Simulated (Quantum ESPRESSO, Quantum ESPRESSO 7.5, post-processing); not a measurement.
# silicene, 1 layer: cutoff convergence

Aim: how far one choice must go before the vacuum level and the energy of silicene, 1 layer stand still, and what it costs.

Calculated with Quantum ESPRESSO 7.5; plane-wave DFT, PBE, SG15 norm-conserving pseudopotentials.

This is a report of a sequence of runs, with most program output left out.

### Step 1. The starting structure

The cell holds 2 atoms: 2 Si. Its edges and angles: a = 3.870 Å, b = 3.870 Å, c = 17.450 Å, α = 90.0°, β = 90.0°, γ = 120.0°. It derives from Si. Vacuum lies along c.

### Step 2. Self-consistent run: ecutwfc 90 Ry, ecutrho 360 Ry

The first run is the reference of the series.

Input file c0.in:

```
&control
  prefix = 'c0'
  outdir = './out'
  pseudo_dir = './pseudo'
  calculation = 'scf'
  tprnfor = .true.
/
&system
  ibrav = 0
  nat = 2
  ntyp = 1
  ecutwfc = 90
  ecutrho = 360
  occupations = 'smearing'
  smearing = 'fd'
  degauss = 0.004
  assume_isolated = 'esm'
  esm_bc = 'bc1'
/
&electrons
  conv_thr = 1e-07
  mixing_beta = 0.4
  electron_maxstep = 120
  mixing_mode = 'local-TF'
/
ATOMIC_SPECIES
  Si  28.0850  Si_ONCV_PBE-1.2.upf
CELL_PARAMETERS angstrom
  3.87000000000000 0.00000000000000 0.00000000000000
  -1.93500000000000 3.35151831264578 0.00000000000000
  0.00000000000000 0.00000000000000 17.45000000000000
ATOMIC_POSITIONS crystal
  Si  0.666666666667 0.333333333333 -0.012893982808
  Si  0.333333333333 0.666666666667 0.012893982808
K_POINTS automatic
  6 6 1 0 0 0
```

Run with:

```sh
$ OMP_NUM_THREADS=1 mpirun -n 4 pw.x -nk 2 -in c0.in > c0.out
```

Elapsed: 41 s, on 4 MPI ranks of Arm Neoverse V2, shared host; peak memory 0.47 GiB.

Numbers from this step:

| Property | Result |
| --- | --- |
| free energy | -213.2107 eV |
| energy at zero smearing | -213.2065 eV |
| Fermi energy | -4.592 eV |
| valence top, on the run's zero | -4.592 eV |
| conduction bottom, on the run's zero | -4.592 eV |
| gap by band count | 9.03e-9 eV |
| vacuum line at the lower end of the cell, over the Fermi level | 4.592 eV |
| vacuum line at the upper end of the cell, over the Fermi level | 4.592 eV |

Electrostatic potential energy of an electron; zero at the Fermi level. Table of potential energy, planar mean by z:

```
z (Å)  potential energy, planar mean (eV)
 -8.5                                4.59
 -8.0                                4.59
 -7.5                                4.59
 -7.0                                4.59
 -6.5                                4.59
 -6.0                                4.59
 -5.5                                4.59
 -5.0                                4.59
 -4.5                                4.59
 -4.0                                4.59
 -3.5                                4.59
 -3.0                                4.57
 -2.5                                4.50
 -2.0                                4.24
 -1.5                                3.26
 -1.0                              -0.266
 -0.5                               -12.1
  0.0                               -23.2
  0.5                               -12.1
  1.0                              -0.266
  1.5                                3.26
  2.0                                4.24
  2.5                                4.50
  3.0                                4.57
  3.5                                4.59
  4.0                                4.59
  4.5                                4.59
  5.0                                4.59
  5.5                                4.59
  6.0                                4.59
  6.5                                4.59
  7.0                                4.59
  7.5                                4.59
  8.0                                4.59
  8.5                                4.59
```

The program's own clock; routines nest. Time by routine:

```
     routine  wall time (s)  calls
       PWSCF          40.32      1
   electrons          39.87      1
     c_bands          19.36     33
     cegterg          17.93    133
       h_psi           16.2    771
        fftw          15.91   9090
     mix_rho          15.59     33
    vloc_psi          15.34    771
        ffts           8.76   3358
    sum_band            2.5     33
    v_of_rho              2     33
         fft           0.91    332
      calbec           0.41    787
h_psi:calbec            0.4    771
```

By band count these two levels touch or overlap: there is no gap, and they are no band edges.

The vacuum levels are read from the outermost 0.7 Å of the cell on either side.

The run needed 32 iterations to bring the estimated error under 1e-07 Ry; the largest force on any atom, held or free, is 0.03 eV/Å.

Inside the slab this potential holds the local part of the pseudopotentials, which can be repulsive at the nuclei; only its value in the vacuum has a meaning of its own.

### Step 3. SCF with pw.x: ecutwfc 75 Ry, ecutrho 300 Ry

c1.in, as its differences from the input of step 2:

```diff
@@ -1,3 +1,3 @@
 &control
-  prefix = 'c0'
+  prefix = 'c1'
   outdir = './out'
@@ -11,4 +11,4 @@
   ntyp = 1
-  ecutwfc = 90
-  ecutrho = 360
+  ecutwfc = 75
+  ecutrho = 300
   occupations = 'smearing'
```

Run with:

```sh
$ OMP_NUM_THREADS=1 mpirun -n 4 pw.x -nk 2 -in c1.in > c1.out
```

Wall time 19 s (4 MPI ranks); peak memory 0.4 GiB.

This step gave:

```
Fermi energy                                                   : -4.593 eV
valence top, on the run's zero                                 : -4.593 eV
conduction bottom, on the run's zero                           : -4.593 eV
gap by band count                                              : 3.34e-8 eV
vacuum line at the lower end of the cell, over the Fermi level : 4.593 eV
vacuum line at the upper end of the cell, over the Fermi level : 4.593 eV
```

The program's own clock; routines nest. Time by routine:

```
     routine  wall time (s)  calls
       PWSCF          18.75      1
   electrons          18.37      1
     c_bands             12     15
     cegterg          10.93     61
       h_psi           9.98    583
        fftw           9.55   5902
    vloc_psi           9.54    583
     mix_rho            4.4     15
        ffts           2.66   1212
    sum_band           1.01     15
    v_of_rho           0.82     15
         fft           0.37    152
    init_run            0.3      1
h_psi:calbec           0.21    583
```

By band count these two levels touch or overlap: there is no gap, and they are no band edges.

Counted from each run's own zero (the Fermi level), the vacuum level differs from the first run's by +1 meV.

### Step 4. Ground state: ecutwfc 60 Ry, ecutrho 240 Ry

c2.in, as its differences from the input of step 3:

```diff
@@ -1,3 +1,3 @@
 &control
-  prefix = 'c1'
+  prefix = 'c2'
   outdir = './out'
@@ -11,4 +11,4 @@
   ntyp = 1
-  ecutwfc = 75
-  ecutrho = 300
+  ecutwfc = 60
+  ecutrho = 240
   occupations = 'smearing'
```

Run with:

```sh
$ OMP_NUM_THREADS=1 mpirun -n 4 pw.x -nk 2 -in c2.in > c2.out
```

Wall time 13 s (4 MPI ranks); peak memory 0.32 GiB.

Read from the output:

```
free energy                                                    : -213.2105 eV
energy at zero smearing                                        : -213.2063 eV
Fermi energy                                                   : -4.597 eV
valence top, on the run's zero                                 : -4.597 eV
conduction bottom, on the run's zero                           : -4.597 eV
gap by band count                                              : 1.66e-8 eV
vacuum line at the lower end of the cell, over the Fermi level : 4.597 eV
vacuum line at the upper end of the cell, over the Fermi level : 4.597 eV
```

The program's own clock; routines nest. Time by routine:

```
  routine  wall time (s)  calls
    PWSCF          12.44      1
electrons          12.16      1
  c_bands           7.56     16
  cegterg           6.94     64
    h_psi           6.24    578
 vloc_psi           5.91    578
     fftw            5.9   5946
  mix_rho           3.17     16
     ffts           1.83   1278
 sum_band           0.69     16
 v_of_rho           0.62     16
      fft           0.26    162
 init_run           0.21      1
   calbec           0.16    594
```

By band count these two levels touch or overlap: there is no gap, and they are no band edges.

Counted from each run's own zero (the Fermi level), the vacuum level differs from the first run's by +4 meV.

### Step 5. SCF with pw.x: ecutwfc 51 Ry, ecutrho 204 Ry

c3.in, as its differences from the input of step 4:

```diff
@@ -1,3 +1,3 @@
 &control
-  prefix = 'c2'
+  prefix = 'c3'
   outdir = './out'
@@ -11,4 +11,4 @@
   ntyp = 1
-  ecutwfc = 60
-  ecutrho = 240
+  ecutwfc = 51
+  ecutrho = 204
   occupations = 'smearing'
```

Run with:

```sh
$ OMP_NUM_THREADS=1 mpirun -n 4 pw.x -nk 2 -in c3.in > c3.out
```

Elapsed: 8.5 s, on 4 MPI ranks; peak memory 0.29 GiB.

Numbers from this step:

| Property | Result |
| --- | --- |
| free energy | -213.2098 eV |
| energy at zero smearing | -213.2056 eV |
| Fermi energy | -4.594 eV |
| valence top, on the run's zero | -4.594 eV |
| conduction bottom, on the run's zero | -4.594 eV |
| gap by band count | 7.56e-9 eV |
| vacuum line at the lower end of the cell, over the Fermi level | 4.594 eV |
| vacuum line at the upper end of the cell, over the Fermi level | 4.594 eV |

The program's own clock; routines nest. Time by routine:

```
     routine  wall time (s)  calls
       PWSCF           7.99      1
   electrons           7.78      1
     c_bands           5.09     13
     cegterg           4.76     52
       h_psi           4.21    587
    vloc_psi           3.96    587
        fftw           3.92   5474
     mix_rho           1.89     13
        ffts           1.04   1048
    sum_band            0.4     13
    v_of_rho           0.35     13
    init_run           0.16      1
         fft           0.14    132
h_psi:calbec           0.12    587
```

By band count these two levels touch or overlap: there is no gap, and they are no band edges.

Counted from each run's own zero (the Fermi level), the vacuum level differs from the first run's by +1 meV.

### Step 6. Self-consistent run: ecutwfc 42 Ry, ecutrho 168 Ry

c4.in, as its differences from the input of step 5:

```diff
@@ -1,3 +1,3 @@
 &control
-  prefix = 'c3'
+  prefix = 'c4'
   outdir = './out'
@@ -11,4 +11,4 @@
   ntyp = 1
-  ecutwfc = 51
-  ecutrho = 204
+  ecutwfc = 42
+  ecutrho = 168
   occupations = 'smearing'
```

Run with:

```sh
$ OMP_NUM_THREADS=1 mpirun -n 4 pw.x -nk 2 -in c4.in > c4.out
```

Run time: 4.7 s. Hardware: 4 MPI ranks; peak memory 0.25 GiB; 18 s of CPU time.

Numbers from this step:

```
free energy                                                    : -213.2076 eV
energy at zero smearing                                        : -213.2034 eV
Fermi energy                                                   : -4.595 eV
valence top, on the run's zero                                 : -4.595 eV
conduction bottom, on the run's zero                           : -4.595 eV
gap by band count                                              : 9.11e-8 eV
vacuum line at the lower end of the cell, over the Fermi level : 4.595 eV
vacuum line at the upper end of the cell, over the Fermi level : 4.595 eV
```

By band count these two levels touch or overlap: there is no gap, and they are no band edges.

Counted from each run's own zero (the Fermi level), the vacuum level differs from the first run's by +3 meV.

### Step 7. SCF with pw.x: ecutwfc 33 Ry, ecutrho 132 Ry

c5.in, as its differences from the input of step 6:

```diff
@@ -1,3 +1,3 @@
 &control
-  prefix = 'c4'
+  prefix = 'c5'
   outdir = './out'
@@ -11,4 +11,4 @@
   ntyp = 1
-  ecutwfc = 42
-  ecutrho = 168
+  ecutwfc = 33
+  ecutrho = 132
   occupations = 'smearing'
```

Run with:

```sh
$ OMP_NUM_THREADS=1 mpirun -n 4 pw.x -nk 2 -in c5.in > c5.out
```

The job ended after 4.7 s (4 MPI ranks; peak memory 0.21 GiB).

Read from the output:

* free energy: -213.2010 eV
* energy at zero smearing: -213.1968 eV
* Fermi energy: -4.594 eV
* valence top, on the run's zero: -4.594 eV
* conduction bottom, on the run's zero: -4.594 eV
* gap by band count: 1.01e-8 eV
* vacuum line at the lower end of the cell, over the Fermi level: 4.594 eV
* vacuum line at the upper end of the cell, over the Fermi level: 4.594 eV

By band count these two levels touch or overlap: there is no gap, and they are no band edges.

Counted from each run's own zero (the Fermi level), the vacuum level differs from the first run's by +2 meV.

### Step 8. Ground state: ecutwfc 27 Ry, ecutrho 108 Ry

c6.in, as its differences from the input of step 7:

```diff
@@ -1,3 +1,3 @@
 &control
-  prefix = 'c5'
+  prefix = 'c6'
   outdir = './out'
@@ -11,4 +11,4 @@
   ntyp = 1
-  ecutwfc = 33
-  ecutrho = 132
+  ecutwfc = 27
+  ecutrho = 108
   occupations = 'smearing'
```

Run with:

```sh
$ OMP_NUM_THREADS=1 mpirun -n 4 pw.x -nk 2 -in c6.in > c6.out
```

Elapsed: 3.2 s, on 4 MPI ranks; peak memory 0.2 GiB; 12 s of CPU time.

Numbers from this step:

| Property | Result |
| --- | --- |
| free energy | -213.1925 eV |
| energy at zero smearing | -213.1883 eV |
| gap by band count | 1.77e-8 eV |

By band count these two levels touch or overlap: there is no gap, and they are no band edges.

Counted from each run's own zero (the Fermi level), the vacuum level differs from the first run's by +1 meV.

### Step 9. The series side by side

All levels:

```
                        level  vacuum level over the Fermi level (eV)  its change from the first (meV)  energy from the first (meV an atom)  SCF iterations  wall time (s)  peak memory (GiB)  CPU time (s)
ecutwfc 90 Ry, ecutrho 360 Ry                                   4.592                                0                                    0              32          40.88               0.47         163.1
ecutwfc 75 Ry, ecutrho 300 Ry                                   4.593                            1.099                             0.006055              14           19.3                0.4         76.85
ecutwfc 60 Ry, ecutrho 240 Ry                                   4.597                            4.499                                0.119              15          12.99               0.32          51.6
ecutwfc 51 Ry, ecutrho 204 Ry                                   4.594                              1.5                               0.4927              12           8.54               0.29         33.81
ecutwfc 42 Ry, ecutrho 168 Ry                                   4.595                            2.808                                1.578              13           4.68               0.25         18.36
ecutwfc 33 Ry, ecutrho 132 Ry                                   4.594                                2                                4.878              12           4.73               0.21          18.6
ecutwfc 27 Ry, ecutrho 108 Ry                                   4.594                              1.5                                9.128              13           3.18                0.2         12.37
```

### Step 10. What came out

* vacuum level over the Fermi level, ecutwfc 90 Ry, ecutrho 360 Ry: 4.592 eV
* cheapest step of the main series that, with all steps before it, keeps the vacuum level within 20 meV of the first: ecutwfc 27 Ry, ecutrho 108 Ry: +1 meV, 12 s of CPU time against 2.7 min
* setting with the largest shift of the level: ecutwfc 60 Ry, ecutrho 240 Ry: +4 meV

**Reading.** The cheapest step of the main series that, with all steps before it, keeps the vacuum level within 20 meV of the first is ecutwfc 27 Ry, ecutrho 108 Ry: +1 meV, 12 s of CPU time against 2.7 min. Over the series the energy moves by up to 9.13 meV an atom and the vacuum level by up to 4 meV. The times come from a shared host and are rough. Peak memory is sampled during the run and can miss the peak. The geometry is as built, not relaxed.

[Logs are printed without paths, hosts, clocks, repeated set-up lines and the standing remarks that a program may print on its own settings, such as how far it seeks lower states.]

[Hosts, paths, dates, database ids (printed as entryN), source tags and the programs' standing remarks are cut or masked in the printed files.]

[Maps of the electrostatic potential energy from the unnamed code leave out the sawtooth potential of an applied field or a dipole correction, so their vacuum need not be flat; planar profiles and work functions include it.]
